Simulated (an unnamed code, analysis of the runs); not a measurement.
# Scatterers in a linear In chain, part 6 of 6

Wanted: T(E), conductance and thermopower of the chain with each of a few defects.

unnamed code; DFT LDA, plane waves, PAW; relaxation of a chain's period (the session's first sound run).

So far, conductance of the junction (G₀): step 5 (transmission between the leads, 14 atoms, defect CC set into the chain) 1.62; step 8 (transmission, 13 atoms, defect S placed at the side, top site) 0.677; step 11 (the open system, 14 atoms, defect HH set into the chain) 1.10.

## Step 12: Landauer integrals, 14 atoms (run 2)

This step: Landauer integrals over the computed T(E), interpolated linearly between its energies (analysis of the runs above).

This step gave:

* conductance at 300 K, interpolated from T(E): 1.099 G₀
* thermopower at 300 K: 1.289 μV/K
* Lorenz number over L0: 0.9841

T(E) held rigid; rough near sharp steps of T(E). Conductance at 300 K against shift of the leads' level:

| shift of the leads' level (eV) | conductance at 300 K (G₀) |
| --- | --- |
| -1.65 | 0.746 |
| -1.50 | 0.702 |
| -1.35 | 0.364 |
| -1.20 | 0.00432 |
| -0.85 | 0.275 |
| -0.70 | 0.984 |
| -0.55 | 0.989 |
| -0.40 | 0.968 |
| -0.25 | 1.04 |
| -0.10 | 1.09 |
| 0.05 | 1.08 |
| 0.15 | 1.03 |
| 0.30 | 0.959 |
| 0.45 | 0.915 |
| 0.60 | 0.886 |
| 0.75 | 0.860 |
| 0.90 | 0.835 |
| 1.05 | 0.812 |
| 1.20 | 0.796 |
| 1.35 | 0.788 |
| 1.50 | 0.788 |
| 1.65 | 0.795 |

T(E) held rigid; rough near sharp steps of T(E). Table of thermopower at 300 K by shift of the leads' level:

| shift of the leads' level (eV) | thermopower at 300 K (μV/K) |
| --- | --- |
| -1.65 | 0.553 |
| -1.55 | 3.91 |
| -1.50 | 7.92 |
| -1.40 | 37.4 |
| -1.30 | 181 |
| -1.25 | 323 |
| -0.95 | -485 |
| -0.85 | -174 |
| -0.80 | -70.4 |
| -0.70 | -5.43 |
| -0.60 | 0.365 |
| -0.55 | 0.844 |
| -0.45 | 1.07 |
| -0.35 | -2.72 |
| -0.30 | -5.47 |
| -0.20 | -2.24 |
| -0.10 | -1.98 |
| -0.05 | -0.497 |
| 0.05 | 2.75 |
| 0.15 | 3.86 |
| 0.25 | 3.36 |
| 0.30 | 2.93 |
| 0.40 | 2.12 |
| 0.50 | 1.62 |
| 0.55 | 1.49 |
| 0.65 | 1.43 |
| 0.75 | 1.46 |
| 0.80 | 1.47 |
| 0.90 | 1.43 |
| 1.00 | 1.29 |
| 1.05 | 1.19 |
| 1.15 | 0.929 |
| 1.25 | 0.598 |
| 1.30 | 0.418 |
| 1.40 | 0.0567 |
| 1.50 | -0.259 |
| 1.55 | -0.381 |
| 1.65 | -0.528 |

The two levels move by half the bias each and T(E) is held rigid. Current from the zero-bias T(E) against bias:

| bias (V) | current from the zero-bias T(E) (μA) |
| --- | --- |
| 0.000 | 0 |
| 0.100 | 8.50 |
| 0.200 | 16.9 |
| 0.300 | 25.1 |
| 0.400 | 33.2 |
| 0.500 | 41.1 |
| 0.600 | 48.8 |
| 0.700 | 56.3 |
| 0.800 | 63.7 |
| 0.900 | 71.0 |
| 1.000 | 78.3 |
| 1.100 | 85.6 |
| 1.200 | 92.9 |
| 1.300 | 100 |
| 1.400 | 107 |
| 1.500 | 115 |
| 1.600 | 121 |
| 1.700 | 126 |
| 1.800 | 130 |
| 1.900 | 133 |
| 2.000 | 137 |

The thermopower is 1.29 μV/K. The Lorenz ratio is 0.98, where the Wiedemann-Franz law gives 1. Moving the level by up to 0.1 eV either way gives -2.0 to 3.6 μV/K.

## Step 13: A varied input: basis.xc_grid = 2 and total_charge = -1

This step: DFT LDA, plane waves, PAW; transmission of a junction in a chain; changed: basis.xc_grid = 2, total_charge = -1 (unnamed code).

System of this step: linear In chain, CC set into the chain. The cell holds 14 atoms: 12 In and 2 C. Its edges and angles: a = 7.500 Å, b = 7.500 Å, c = 34.972 Å, α = 90.0°, β = 90.0°, γ = 90.0°. Regions: held atoms, 7 atoms (7 In); free atoms, 7 atoms (5 In and 2 C). Vacuum lies along a and b. The structure's axis is c. The cell carries charge −1.

The atoms of the transmission run (CC set into the chain) are kept and the input is varied, to see whether the result depends on it. The ELF is not written this time.

input.yaml reads:

```yaml
crystal:
  lattice:
    - [7.5, 0.0, 0.0]
    - [0.0, 7.5, 0.0]
    - [0.0, 0.0, 34.9724613256]
  atoms:
    - { symbol: In, position: [0.5, 0.5, 0.0] }
    - { symbol: In, position: [0.5, 0.5, 0.076730996] }
    - { symbol: In, position: [0.5, 0.5, 0.153461991] }
    - { symbol: In, position: [0.5, 0.5, 0.230192987] }
    - { symbol: In, position: [0.5, 0.5, 0.310275747] }
    - { symbol: In, position: [0.5, 0.5, 0.3896212657] }
    - { symbol: In, position: [0.5, 0.5, 0.4683385937] }
    - { symbol: In, position: [0.5, 0.5, 0.6211556417] }
    - { symbol: In, position: [0.5, 0.5, 0.695376224] }
    - { symbol: In, position: [0.5, 0.5, 0.769807013] }
    - { symbol: In, position: [0.5, 0.5, 0.846538009] }
    - { symbol: In, position: [0.5, 0.5, 0.923269004] }
    - { symbol: C, position: [0.5, 0.5, 0.5276338219] }
    - { symbol: C, position: [0.5, 0.5, 0.5630145611] }
kpoints:
  mp_grid: { grid: [1, 1, 4] }
scf:
  occupations: { method: fermi_dirac, width: 0.05 }
hamiltonian:
  xc: lda
output:
  transmission:
    e_range: [-2, 2]
    de: 0.035
    kmesh: [1, 1]
    reduced_basis: true
    leads: [[11, 0]]
  dos: { projected: true, e_range: [-4, 3] }
  write_potential: true
  write_density: true
  volumetric_format: npy
basis:
  xc_grid: 2
total_charge: -1
```

Launch:

```
dft run input.yaml --threads 4 --pin off --max-ram 8192MiB --backend cpu --events-out ev --progress --plain --runs-dir out
```

Numbers of over 12 decimals in the logs are rounded to 6 here.

Output:

```text
[...]
Crystal: 14 atoms, lattice volume = 1967.201 Å³
Basis set: ecut = 420 eV, 38501 PW (Γ), exchange–correlation on 108×108×480 points (8 copies of the dense FFT grid, shifted against one another)
Bands: 99, of which v1, the nominal top of the filled ones, is band 83 counted from 1 (82 counted from 0)
Symmetry: 8 space group operations
[...]
k-points: 3 of 4 (time reversal used)
[...]
SCF iter   1: F=—  HF=-65950.789411 eV  |F-HF|=—  |Δ(HF+E_count)|=         —  Δρ=9.75e-3  dr2=5.74e0  ethr=1.77e-3  ⟨swp⟩=6.7  Hψ=1025  notcnv=0
[...]
SCF iter  11: F=-65949.946603 eV  HF=-65949.946603 eV  |F-HF|=3.51e-8  |Δ(HF+E_count)|=   2.55e-8  Δρ=7.57e-7  dr2=5.03e-8  ethr=6.06e-11  ⟨swp⟩=12.3  Hψ=806  notcnv=0
SCF 1 converged in 11 iterations: F = -65949.946603 eV  dr2 = 5.03e-8
[...]
transmission: 44 of 264 steps passed
transmission: 88 of 264 steps passed
[...]
transmission: 264 of 264 steps passed
[...]
Second SCF, for the conductance: iteration 1, dr2 3.227e-3 eV
Second SCF, for the conductance: iteration 2, dr2 2.538e-3 eV
Second SCF, for the conductance: iteration 3, dr2 7.940e-5 eV
Second SCF, for the conductance: iteration 4, dr2 1.177e-5 eV
Second SCF, for the conductance: iteration 5, dr2 1.307e-6 eV
Second SCF, for the conductance: iteration 6, dr2 2.300e-7 eV
Second SCF, for the conductance: iteration 7, dr2 7.380e-8 eV
transmission: 44 of 264 steps passed
transmission: 88 of 264 steps passed
[...]
transmission: 264 of 264 steps passed
SCF converged after 11 iterations
Free energy (F): -65949.946603 eV
[...]
Internal energy: -65949.782015 eV  (E = F + TS)
E sigma→0 (E₀):  -65949.864309 eV
Entropy (-TS):   -0.164589 eV (-11.756 meV/atom)
Fermi energy:    -1.391448 eV
[...]
--- Band table (eV) ---
  k-point 0: bands = [... 79 lower, -1.6371, -1.6371, -1.3724, -1.3724, -1.3059, -1.3059, -1.0472, -0.7799, ... 12 higher]
  k-point 1: bands = [... 79 lower, -1.6111, -1.6111, -1.4471, -1.4471, -1.2163, -1.2163, -1.1382, -0.8861, ... 12 higher]
  k-point 2: bands = [... 79 lower, -1.5726, -1.5726, -1.5065, -1.5065, -1.2299, -1.1322, -1.1322, -0.9833, ... 12 higher]
--- Transmission ---
  basis      : 497 plane waves across, 44 finite elements along
  points     : 1, standing for a mesh of 1 x 1
  filling    : by a second SCF (7 iterations) under fermi_dirac of width 0.025852 eV on a mesh of 1 x 1 x 9, whose Fermi level is -1.399901 eV
[...]
filled         : 9.1 meV over the level at which it is neutral
    channels       : 3.000000e0 a spin
[...]
junction   : crystal 0 to crystal 0, 0.64 to 32.93 Å
    transmission   : 1.759742e0 a spin
[...]
conductance    : 2.3760e14 S/m² at 300 K (2.3730e14 on every other energy)
[...]
resistance     : 1.7889e-3 Ω µm² beyond half of each lead's own
```

The job ended after 65 s (4 threads of Intel Xeon 6975P-C (Granite Rapids), shared host; peak memory 3.8 GiB; 3.9 min of CPU time).

Numbers from this step:

```
energy at zero smearing                                      : -65949.8643 eV
transmission at the energy nearest the Fermi level, one spin : 1.760
step of the lead's Hamiltonian                               : 48.3 meV
conductance of the junction                                  : 1.725 G₀
```

Table of transmission, one spin by energy, zero at the Fermi level:

| energy (eV) | transmission, one spin |
| --- | --- |
| -2.000 | 0.0880 |
| -1.895 | 0.0827 |
| -1.790 | 0.0753 |
| -1.685 | 0.0652 |
| -1.615 | 0.0569 |
| -1.510 | 0.0413 |
| -1.405 | 0.0200 |
| -1.300 | 0 |
| -1.195 | 0 |
| -1.090 | 0 |
| -0.985 | 0 |
| -0.915 | 0 |
| -0.810 | 0.188 |
| -0.705 | 0.142 |
| -0.600 | 0.118 |
| -0.495 | 0.103 |
| -0.390 | 0.0922 |
| -0.285 | 0.454 |
| -0.215 | 0.871 |
| -0.110 | 1.50 |
| -0.005 | 1.76 |
| 0.100 | 1.65 |
| 0.205 | 1.40 |
| 0.310 | 1.23 |
| 0.415 | 1.16 |
| 0.485 | 1.17 |
| 0.590 | 1.23 |
| 0.695 | 1.33 |
| 0.800 | 1.42 |
| 0.905 | 1.50 |
| 1.010 | 1.54 |
| 1.115 | 1.56 |
| 1.150 | 1.56 |
| 1.185 | 1.56 |
| 1.290 | 1.54 |
| 1.395 | 1.51 |
| 1.500 | 1.48 |
| 1.605 | 1.45 |
| 1.710 | 1.43 |
| 1.815 | 1.41 |
| 1.885 | 1.41 |

Open channels of the lead, one spin against energy, zero at the Fermi level:

| energy (eV) | open channels of the lead, one spin |
| --- | --- |
| -2.000 | 1 |
| -1.895 | 1 |
| -1.790 | 1 |
| -1.685 | 1 |
| -1.615 | 1 |
| -1.510 | 1 |
| -1.405 | 1 |
| -1.300 | 0 |
| -1.195 | 0 |
| -1.090 | 0 |
| -0.985 | 0 |
| -0.915 | 0 |
| -0.810 | 1 |
| -0.705 | 1 |
| -0.600 | 1 |
| -0.495 | 1 |
| -0.390 | 1 |
| -0.285 | 3 |
| -0.215 | 3 |
| -0.110 | 3 |
| -0.005 | 3 |
| 0.100 | 3 |
| 0.205 | 3 |
| 0.310 | 3 |
| 0.415 | 3 |
| 0.485 | 3 |
| 0.590 | 3 |
| 0.695 | 3 |
| 0.800 | 3 |
| 0.905 | 3 |
| 1.010 | 3 |
| 1.115 | 3 |
| 1.185 | 3 |
| 1.290 | 3 |
| 1.395 | 3 |
| 1.500 | 3 |
| 1.605 | 3 |
| 1.710 | 3 |
| 1.815 | 3 |
| 1.885 | 3 |

It took 65 s against 30 s for the run it varies, and the conductance is 1.72 G₀ against 1.62 G₀.

The two runs compared:

| quantity | this run | the run it varies | difference |
| --- | --- | --- | --- |
| transmission at the energy nearest the Fermi level, one spin | 1.7597 | 1.6494 | 0.110 |
| conductance of the junction (G₀) | 1.7249 | 1.6222 | 0.103 |

One result that differs is the transmission at the energy nearest the Fermi level, one spin, 1.76 against 1.65.

## Step 14: What came out

```
conductance of the perfect wire             : 3.00 G₀
conductance, CC set into the chain          : 1.62 G₀
thermopower, CC set into the chain          : -2.67 μV/K
conductance, S placed at the side, top site : 0.677 G₀
thermopower, S placed at the side, top site : -5.23 μV/K
conductance, HH set into the chain          : 1.10 G₀
thermopower, HH set into the chain          : 1.29 μV/K
```

What this shows: The lowest conductance comes with S placed at the side, top site (0.677 G₀) and the highest with CC set into the chain (1.62 G₀). With CC set into the chain, 54 % of the conductance of that run's own lead (3.00 G₀) is left. With S placed at the side, top site, 23 % of the conductance of that run's own lead (3.00 G₀) is left, so it blocks most of the current. With HH set into the chain, 37 % of the conductance of that run's own lead (3.00 G₀) is left. Transport is coherent and elastic here: the atoms are frozen, so scattering by vibrations plays no part. With S placed at the side, top site several atoms of the wire itself moved far in the relaxation, so the changed stretch between the held leads may scatter as well as the defect. Adsorbates are named by the site where they were placed; the distances after each relaxation show where they ended. The free region is short: held atoms still bear up to 1.0 eV/Å after a relaxation, and in that cell it isn't centred on the defect. In 4 runs the program finds the step of the lead's Hamiltonian too large, so longer leads may change the transmission. The box is narrow for bonds this long, so the chain feels its sideways images. The program marked the mesh across the current as unconverged: one point across may be too few, as where atoms come near their images or a face has no vacuum. The lead's cell of one atom keeps the chain straight and evenly spaced; a zigzag or dimerised form may lie lower.

[Logs are printed without paths, hosts, clocks, repeated set-up lines and the standing remarks that a program may print on its own settings, such as how far it seeks lower states.]

[Hosts, paths, dates, database ids (printed as entryN), source tags and the programs' standing remarks are cut or masked in the printed files.]
